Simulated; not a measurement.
## Random alloy of the polar orthorhombic (Pca2_1) HfO2-TiO2 line, x = 0.5 (96 atoms): a reference run and its variants

The cell holds 96 atoms: 16 Ti, 16 Hf and 64 O. Its edges and angles: a = 10.277 Å, b = 9.848 Å, c = 9.906 Å, α = 90.0°, β = 90.0°, γ = 90.0°. It derives from HfO2 (polar orthorhombic (Pca2_1) HfO2-TiO2) and TiO2, repeated 2×2×2. Polar orthorhombic (Pca2_1) HfO2-TiO2: 96 atoms, 16 of 32 Hf sites given to Ti at random, cell and internal coordinates interpolated linearly between the end members (Vegard's rule); not relaxed, displaced by a Gaussian of 0.02 Å. Lattice constants are starting values near those of PBE.

Geometry: as in the input.

Reference run: Kohn-Sham DFT, PBE, PAW (set soft_2), plane waves, cutoff 420 eV, Γ point, fixed occupations.

- r.m.s. force component: 0.8559 eV/Å
- pressure: 4.404 GPa
- gap (highest filled to lowest empty level): 1.987 eV
- SCF cycles: 11
- time: 11 s on 4 threads of AMD EPYC 9B45 (Zen 5), shared host

**Question.** The same geometry is run again with each of these changes. How far do the results move, and how long does each run take?
- functional HSE06
- functional r2SCAN (500 eV)
- functional LDA
- functional PBEsol

Each row is set against the plane-wave reference (Kohn-Sham DFT, PBE, PAW (set soft_2), plane waves; r.m.s. force component 0.856 eV/Å). Times are for 4 threads of AMD EPYC 9B45 (Zen 5), shared host. The reference's time includes grids, which some other runs skip.

| run | Δ force, r.m.s. (meV/Å) | share of r.m.s. force (%) | Δ pressure (GPa) | Δ gap (eV) | cycles | time | host memory (GiB) |
| --- | --- | --- | --- | --- | --- | --- | --- |
| reference | - | - | - | - | 11 | 11 s | 1.9 |
| functional HSE06 | 106 | 12.4 | -7.51 | 1.49 | 31 | 3.7 min | 4.7 |
| functional r2SCAN (500 eV) | 35.0 | 4.08 | -5.84 | 0.312 | 12 | 24 s | 3.3 |
| functional LDA | 75.3 | 8.80 | -14.5 | -0.0693 | 12 | 11 s | 1.8 |
| functional PBEsol | 41.4 | 4.84 | -7.87 | -0.02 | 12 | 12 s | 1.9 |

Among the changes of functional, dispersion, potentials or spin set against this reference, functional HSE06 moves the forces most, by 106 meV/Å r.m.s. (12 %). The gap changes by +1.49 eV with HSE06. 

[Hosts, paths, dates, database ids (printed as entryN), source tags and the programs' standing remarks are cut or masked in the printed files.]
